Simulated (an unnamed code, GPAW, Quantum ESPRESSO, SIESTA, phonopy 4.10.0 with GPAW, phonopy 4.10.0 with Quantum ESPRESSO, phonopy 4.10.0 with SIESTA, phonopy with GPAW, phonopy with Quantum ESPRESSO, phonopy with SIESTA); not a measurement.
**TaBe (Pm-3m): frozen phonons in the unit cell**

Is this structure of TaBe (Pm-3m) stable at the zone centre, and do the programs agree?

Program: Quantum ESPRESSO 7.5. Level of theory: DFT PBEsol, scalar-relativistic, plane waves, PseudoDojo norm-conserving pseudopotentials (first level). Results are calculated unless marked as measured.

This is a report of a sequence of runs, with most program output left out.

The structure was built from a prototype and need not be the compound's stable phase.

## Step 1: Set-up

It takes space group Pm-3m (No. 221, cubic). The conventional cell has a = 2.912 Å, b = 2.912 Å, c = 2.912 Å, α = 90.00°, β = 90.00°, γ = 90.00°. Be has 8 Ta at 2.52 Å nearest. Ta has 8 Be at 2.52 Å nearest. Farther neighbours are not listed.

Structure file:

```cif
data_structure
_symmetry_space_group_name_H-M 'Pm-3m'
_symmetry_Int_Tables_number 221
_cell_length_a 2.9123
_cell_length_b 2.9123
_cell_length_c 2.9123
_cell_angle_alpha 90.000
_cell_angle_beta 90.000
_cell_angle_gamma 90.000
_cell_volume 24.70
loop_
_atom_site_label
_atom_site_type_symbol
_atom_site_symmetry_multiplicity
_atom_site_Wyckoff_symbol
_atom_site_fract_x
_atom_site_fract_y
_atom_site_fract_z
_atom_site_occupancy
Be1 Be 1 a 0.00000 0.00000 0.00000 1
Ta1 Ta 1 b 0.50000 0.50000 0.50000 1
```

## Step 2: A probe with smearing

A cheap run with smearing and empty bands tells whether the crystal has a gap, which sets the smearing width and the k meshes later on.

This step: DFT PBEsol, scalar-relativistic, plane waves, PAW; PAW set soft_1 (unnamed code).

File input.yaml:

```yaml
crystal:
  lattice:
    - [2.91227457, 0.0, 0.0]
    - [0.0, 2.91227457, 0.0]
    - [0.0, 0.0, 2.91227457]
  atoms:
    - { symbol: Be, position: [0.0, 0.0, 0.0] }
    - { symbol: Ta, position: [0.5, 0.5, 0.5] }
kpoints:
  mp_grid: { grid: [6, 6, 6] }
hamiltonian:
  xc: pbesol
  pseudopotentials: { kind: paw, paw: { folder: soft_1 }, xc_functional: pbe }
scf:
  occupations: { method: gaussian, width: 0.1 }
output:
  forces: true
  stress: true
  eigenvalues: true
```

Started as:

```console
$ dft run input.yaml --threads 4 --pin off --max-ram 9216MiB --backend cpu --events-out ev --progress --plain --runs-dir out
```

It took 1.2 s on 4 threads of Intel Xeon 6975P-C (Granite Rapids), shared host; peak memory 0.43 GiB; 1.4 s of CPU time.

Numbers from this step:

```
pressure          : 12.18 GPa
volume per atom   : 12.35 Å³
gap on the k-mesh : 0 eV
```

No gap opens on this mesh, so smearing is kept; the start stands at 12 GPa.

## Step 3: Relaxing the cell, Quantum ESPRESSO PBEsol

A level has its own equilibrium cell, which is sought here; levels that aren't relaxed below take the first one's cell. Plane waves with PseudoDojo NC potentials: the basis doesn't move with the atoms and converges with the cutoff.

This step: DFT PBEsol, scalar-relativistic, plane waves, PseudoDojo norm-conserving pseudopotentials (Quantum ESPRESSO 7.5).

File relax.py:

```python
import os
import numpy as np
from ase.io import read, write
from ase.calculators.espresso import Espresso, EspressoProfile
from ase.constraints import FixSymmetry
from ase.optimize import BFGS
from ase.filters import FrechetCellFilter

def calculator(label):
    return Espresso(profile=EspressoProfile(command='mpirun -n 4 pw.x -nk 4', pseudo_dir=os.path.abspath('pseudo')), directory=label,
                    pseudopotentials={'Be': 'Be.upf', 'Ta': 'Ta.upf'}, kpts=(14, 14, 14),
                    input_data=dict(ecutwfc=92.0, ecutrho=368.0, occupations='smearing', smearing='fd', degauss=0.00735, conv_thr=1e-10,
                                    mixing_beta=0.7, electron_maxstep=200, tprnfor=True, tstress=True))

atoms = read('POSCAR')
atoms.set_constraint(FixSymmetry(atoms, symprec=1e-3))
atoms.calc = calculator('relax')
opt = BFGS(FrechetCellFilter(atoms), trajectory='relax.traj')
if not opt.run(fmax=0.002, steps=80):
    raise RuntimeError('relaxation not converged')
print('cell', atoms.cell.cellpar().round(4), 'volume per atom', round(atoms.get_volume() / len(atoms), 4))
```

File POSCAR:

```
Be Ta
 1.0000000000000000
     2.9122745700000001    0.0000000000000000    0.0000000000000000
     0.0000000000000000    2.9122745700000001    0.0000000000000000
     0.0000000000000000    0.0000000000000000    2.9122745700000001
 Be  Ta 
   1   1
Direct
  0.0000000000000000  0.0000000000000000  0.0000000000000000
  0.4999999999999999  0.4999999999999999  0.4999999999999999
```

Started as:

```console
$ python relax.py
```

Step by step:

```
step  energy less that of the first step (eV)  volume (Å³)
   1                                   0.0000        24.70
   2                                  -0.0295        25.19
   3                                  -0.0528        26.15
   4                                  -0.0528        26.19
```

```
conventional cell, symmetrised  before  after  change
                         a (Å)   2.912  2.970  +2.0 %
                         b (Å)   2.912  2.970  +2.0 %
                         c (Å)   2.912  2.970  +2.0 %
              volume (Å³/atom)   12.35  13.10  +6.1 %
```

The relaxed structure:

```
Be Ta
1.0
     2.96986    0.00000    0.00000
     0.00000    2.96986    0.00000
     0.00000    0.00000    2.96986
Be Ta
1 1
Cartesian
  0.0000 0.0000 0.0000
  1.4849 1.4849 1.4849
```

Worked out from the results:

| Item | Value |
| --- | --- |
| volume per atom | 13.10 Å³ |

The cutoff is raised for this step, since the stress converges more slowly than the forces and a low one would shrink the cell.

## Step 4: Displaced cells, Quantum ESPRESSO PBEsol (own cell)

At the zone centre all cells move alike, so single atoms of the unit cell are moved, by 0.03 Å along the few directions that symmetry leaves unlike.

File forces.py:

```python
import os
import numpy as np
from ase.io import read, write
from ase.calculators.espresso import Espresso, EspressoProfile
from glob import glob

def calculator(label):
    return Espresso(profile=EspressoProfile(command='mpirun -n 4 pw.x -nk 4', pseudo_dir=os.path.abspath('pseudo')), directory=label,
                    pseudopotentials={'Be': 'Be.upf', 'Ta': 'Ta.upf'}, kpts=(14, 14, 14),
                    input_data=dict(ecutwfc=76.0, ecutrho=304.0, occupations='smearing', smearing='fd', degauss=0.00735, conv_thr=1e-10,
                                    mixing_beta=0.7, electron_maxstep=200, tprnfor=True, tstress=False))

forces = []
for name in sorted(glob('POSCAR-*')):
    atoms = read(name, format='vasp')
    atoms.calc = calculator(name.replace('POSCAR', 'disp'))
    forces.append(atoms.get_forces())
    print(name, 'energy', round(atoms.get_potential_energy(), 6), 'eV  largest force', round(float(abs(forces[-1]).max()), 5), 'eV/A', flush=True)
np.save('forces.npy', np.array(forces))
```

File POSCAR:

```
Be Ta
 1.0000000000000000
     2.9698605999999992    0.0000000000000000    0.0000000000000000
     0.0000000000000000    2.9698605999999992    0.0000000000000000
     0.0000000000000000    0.0000000000000000    2.9698605999999992
 Be  Ta 
   1   1
Direct
  0.0000000000000000  0.0000000000000000  0.0000000000000000
  0.4999999999999999  0.4999999999999999  0.4999999999999999
```

File displace.py:

```python
import phonopy
from phonopy.interface.calculator import read_crystal_structure, write_supercells_with_displacements

cell, info = read_crystal_structure('POSCAR', interface_mode='vasp')
ph = phonopy.Phonopy(cell, supercell_matrix=[1, 1, 1], primitive_matrix='P')
ph.generate_displacements(distance=0.03)
write_supercells_with_displacements('vasp', ph.supercell, ph.supercells_with_displacements)
ph.save('phonopy_disp.yaml')
print(len(ph.supercells_with_displacements), 'displaced supercells of', len(ph.supercell), 'atoms')
```

Started as:

```console
$ python displace.py
$ python forces.py
```

The largest force component is 0.23 eV/Å.

## Step 5: From forces to phonons, Quantum ESPRESSO PBEsol (own cell)

Forces over shifts give the constants, symmetry fills in the rest, and the drift of the forces is removed so that the acoustic modes vanish at Γ.

File phonons.py:

```python
import numpy as np
import phonopy

ph = phonopy.load('phonopy_disp.yaml', produce_fc=False, is_nac=False)
f = np.load('forces.npy')
ph.forces = f - f.mean(axis=1, keepdims=True)
ph.produce_force_constants()
ph.symmetrize_force_constants()
ph.run_qpoints([[0, 0, 0]])
print('THz', np.round(ph.qpoints.frequencies[0], 3))
ph.set_irreps([0, 0, 0], degeneracy_tolerance=0.05)
ph.show_irreps()
```

Started as:

```console
$ python phonons.py
```

Numbers from this step:

```
highest optical zone-centre mode (no LO-TO term) : 496.1 cm⁻¹
lowest optical zone-centre mode                  : 496.1 cm⁻¹
```

No LO-TO term; unit eigenvectors of the mass-weighted matrix. The modes at Γ (shares of kinetic energy by element, %):

```
mode  frequency (cm⁻¹)  symmetry  Be %  Ta %
   1               0.0       T1u     5    95
   2               0.0       T1u     5    95
   3               0.0       T1u     5    95
   4             496.1       T1u    95     5
   5             496.1       T1u    95     5
   6             496.1       T1u    95     5
```

Displacements in mode 4 (496.1 cm⁻¹), the largest set to 1:
```
Be1  0.00  0.00  1.00
Ta2  0.00  0.00 -0.05
```

The lowest optical mode at Γ lies at 496 cm⁻¹.

## Step 6: Displaced cells, SIESTA PBEsol TZP

Strictly confined atomic orbitals (TZP) keep the basis small; forces then carry an error of the basis and a ripple from the real-space grid.

This step: DFT PBEsol, numerical atomic orbitals (TZP), PseudoDojo norm-conserving pseudopotentials converted to PSML (SIESTA 5.4.2).

File forces.py:

```python
import os
import numpy as np
from ase.io import read, write
from ase.units import Rydberg
from ase.calculators.siesta import Siesta
from ase.calculators.siesta.parameters import Species
from glob import glob

def calculator(label):
    return Siesta(label='siesta', directory=label, command='mpirun -n 4 siesta < PREFIX.fdf > PREFIX.out', xc='PBEsol', basis_set='TZP',
                  energy_shift=0.002 * Rydberg, mesh_cutoff=800 * Rydberg, spin='non-polarized', pseudo_path=os.path.abspath('pseudo'), symlink_pseudos=True,
                  species=[Species(symbol=e, basis_set='TZP', pseudopotential=e + '.psml') for e in ['Be', 'Ta']],
                  fdf_arguments={'kgrid.MonkhorstPack': ['14 0 0 0.0', '0 14 0 0.0', '0 0 14 0.0'], 'SCF.DM.Tolerance': 1e-6, 'MaxSCFIterations': 200, 'SCF.MustConverge': True,
                                 'ElectronicTemperature': '0.1 eV', 'SCF.Mixer.Weight': 0.2, 'SCF.Mixer.History': 8, 'Diag.ParallelOverK': True, 'PAO.Polarization.NonPerturbative': True,
                                 'Grid.CellSampling': ['0.5 0.5 0.0', '0.5 0.0 0.5', '0.0 0.5 0.5']})

forces = []
for name in sorted(glob('POSCAR-*')):
    atoms = read(name, format='vasp')
    atoms.calc = calculator(name.replace('POSCAR', 'disp'))
    forces.append(atoms.get_forces())
    print(name, 'energy', round(atoms.get_potential_energy(), 6), 'eV  largest force', round(float(abs(forces[-1]).max()), 5), 'eV/A', flush=True)
np.save('forces.npy', np.array(forces))
```

POSCAR is that of step 4.

displace.py is that of step 4.

Started as:

```console
$ python displace.py
$ python forces.py
```

Numbers from this step:

| Quantity | Value |
| --- | --- |
| net force left over, by displaced cell | 1.30e-4, 3.30e-4 eV/Å |

The largest force component is 0.30 eV/Å.

## Step 7: From forces to phonons, SIESTA PBEsol TZP

phonons.py is that of step 5.

Started as:

```console
$ python phonons.py
```

Numbers from this step:

```
highest optical zone-centre mode (no LO-TO term) : 559.2 cm⁻¹
lowest optical zone-centre mode                  : 559.2 cm⁻¹
```

No LO-TO term; unit eigenvectors of the mass-weighted matrix. Modes at Γ, with each element's share of the kinetic energy:

```
mode  frequency (cm⁻¹)  symmetry  Be %  Ta %
   1               0.0       T1u     5    95
   2               0.0       T1u     5    95
   3               0.0       T1u     5    95
   4             559.2       T1u    95     5
   5             559.2       T1u    95     5
   6             559.2       T1u    95     5
```

The highest optical mode goes from 496 cm⁻¹ in the first level to 559 cm⁻¹ in the same cell.

## Step 8: The two compared: Quantum ESPRESSO PBEsol PseudoDojo 76 (own cell) and SIESTA PBEsol TZP

Both runs label their modes, so like is set beside like.

Numbers from this step:

| Item | Value |
| --- | --- |
| root-mean-square difference | 63.05 cm⁻¹ |
| largest difference | 63.05 cm⁻¹ |

Optical modes, paired by symmetry label. Frequencies side by side, by row:

```
q (reciprocal lattice)  mode  Quantum ESPRESSO PBEsol PseudoDojo 76 (own cell) (cm⁻¹)  SIESTA PBEsol TZP (cm⁻¹)
                 0 0 0     4                                                    496.1                     559.2
                 0 0 0     5                                                    496.1                     559.2
                 0 0 0     6                                                    496.1                     559.2
```

The largest difference on the solved modes is 63.0 cm⁻¹, 13 % of the first level's highest frequency, on a mode that goes from 496 to 559 cm⁻¹. With one functional a miss of this size is no scatter between programs: it points to the atomic-orbital basis or the pseudopotentials of the second run.

## Step 9: Displaced cells, GPAW LDA dzp

Atomic orbitals (dzp) on a grid make a smaller and less complete basis than plane waves.

This step: DFT LDA, scalar-relativistic, numerical atomic orbitals (dzp), GPAW PAW setups (GPAW 26.7.0).

File forces.py:

```python
import os
import numpy as np
from ase.io import read, write
from gpaw import GPAW, FermiDirac
from glob import glob
from ase.parallel import parprint, world

def calculator(label):
    return GPAW(mode='lcao', basis='dzp', h=0.14, xc='LDA', kpts={'size': (14, 14, 14), 'gamma': True},
                occupations=FermiDirac(0.1), convergence={'density': 1e-7}, maxiter=200, txt=label + '.txt')

forces = []
for name in sorted(glob('POSCAR-*')):
    atoms = read(name, format='vasp')
    atoms.calc = calculator(name.replace('POSCAR', 'disp'))
    forces.append(atoms.get_forces())
    parprint(name, 'energy', round(atoms.get_potential_energy(), 6), 'eV  largest force', round(float(abs(forces[-1]).max()), 5), 'eV/A', flush=True)
if world.rank == 0:
    np.save('forces.npy', np.array(forces))
```

POSCAR is that of step 6.

displace.py is that of step 6.

Started as:

```console
$ python displace.py
$ mpirun -n 4 gpaw python forces.py
```

Worked out from the results:

| Property | Result |
| --- | --- |
| net force left over, by displaced cell | 0.00602, 0.00347 eV/Å |

The largest force component is 0.23 eV/Å.

## Step 10: Force constants by phonopy, GPAW LDA dzp

phonons.py is that of step 7.

Started as:

```console
$ python phonons.py
```

Numbers from this step:

| Item | Value |
| --- | --- |
| highest optical zone-centre mode (no LO-TO term) | 491.9 cm⁻¹ |
| lowest optical zone-centre mode | 491.9 cm⁻¹ |

No LO-TO term; unit eigenvectors of the mass-weighted matrix. The modes at Γ (shares of kinetic energy by element, %):

```
mode  frequency (cm⁻¹)  symmetry  Be %  Ta %
   1               0.0       T1u     5    95
   2               0.0       T1u     5    95
   3               0.0       T1u     5    95
   4             491.9       T1u    95     5
   5             491.9       T1u    95     5
   6             491.9       T1u    95     5
```

The highest optical mode goes from 496 cm⁻¹ in the first level to 492 cm⁻¹ in the same cell, which was relaxed with PBEsol and not with LDA.

## Step 11: Side by side: Quantum ESPRESSO PBEsol PseudoDojo 76 (own cell) and GPAW LDA dzp

Numbers from this step:

```yaml
root_mean_square_difference: 4.21 cm⁻¹
largest_difference: 4.21 cm⁻¹
```

Optical modes, paired by symmetry label. Frequencies side by side, by row:

```
q (reciprocal lattice)  mode  Quantum ESPRESSO PBEsol PseudoDojo 76 (own cell) (cm⁻¹)  GPAW LDA dzp (cm⁻¹)
                 0 0 0     4                                                    496.1                491.9
                 0 0 0     5                                                    496.1                491.9
                 0 0 0     6                                                    496.1                491.9
```

The largest difference on the solved modes is 4.2 cm⁻¹, 0.85 % of the first level's highest frequency, on a mode that goes from 496 to 492 cm⁻¹.

## Step 12: The ladder

Results are set side by side.

Optical modes at the zone centre, no LO-TO term. Levels:

```
                                           level  volume (Å³/atom)  highest (cm⁻¹)  median (cm⁻¹)  lowest optical (cm⁻¹)  imaginary modes
Quantum ESPRESSO PBEsol PseudoDojo 76 (own cell)              13.1           496.1          496.1                  496.1                0
                               SIESTA PBEsol TZP              13.1           559.2          559.2                  559.2                0
                                    GPAW LDA dzp              13.1           491.9          491.9                  491.9                0
```

The highest mode spans 491.9 to 559.2 cm⁻¹ over the rows.

## Step 13: What came out

```
space group after relaxation                                                      : Pm-3m
highest and lowest optical mode, Quantum ESPRESSO PBEsol PseudoDojo 76 (own cell) : 496 and 496 cm⁻¹
highest and lowest optical mode, SIESTA PBEsol TZP                                : 559 and 559 cm⁻¹
highest and lowest optical mode, GPAW LDA dzp                                     : 492 and 492 cm⁻¹
highest optical zone-centre mode (no LO-TO term) (first level)                    : 496.1 cm⁻¹
```

In words: With Quantum ESPRESSO PBEsol the optical modes of TaBe at the zone centre lie at 496 cm⁻¹, so it is stable at Γ. In the first level's cell, GPAW LDA dzp misses Quantum ESPRESSO PBEsol PseudoDojo 76 by 0.85 %, and SIESTA PBEsol TZP, the farthest, misses it by 13 % of its highest frequency (root mean square). SIESTA PBEsol TZP and GPAW LDA dzp stand 14 % apart by the same measure. No row of the table has an imaginary mode at the zone centre; other wavevectors were not solved. These are harmonic frequencies at zero temperature: anharmonic shifts and linewidths and thermal expansion are left out. Spin-orbit coupling is left out, which can matter for the heavy elements here. In a metal the frequencies hang on the k mesh and the smearing, most of all near Kohn anomalies. The runs are without spin polarisation, although the cell has an odd electron count or an open d or f shell, so a magnetic state was not tested. The unnamed code's run uses PAW files made for PBE under another functional. The structure is a hypothetical one, built on a prototype. The electrons are smeared by 0.1 eV in the forces, which acts like an electron temperature; in a metal or semimetal, modes can move by several per cent with it and with the k mesh.

[Host names and launcher messages were left out of these logs when they were recorded.]

[Logs are printed without paths, hosts, clocks, repeated set-up lines and the standing remarks that a program may print on its own settings, such as how far it seeks lower states.]

[Hosts, paths, dates, database ids (printed as entryN), source tags and the programs' standing remarks are cut or masked in the printed files.]
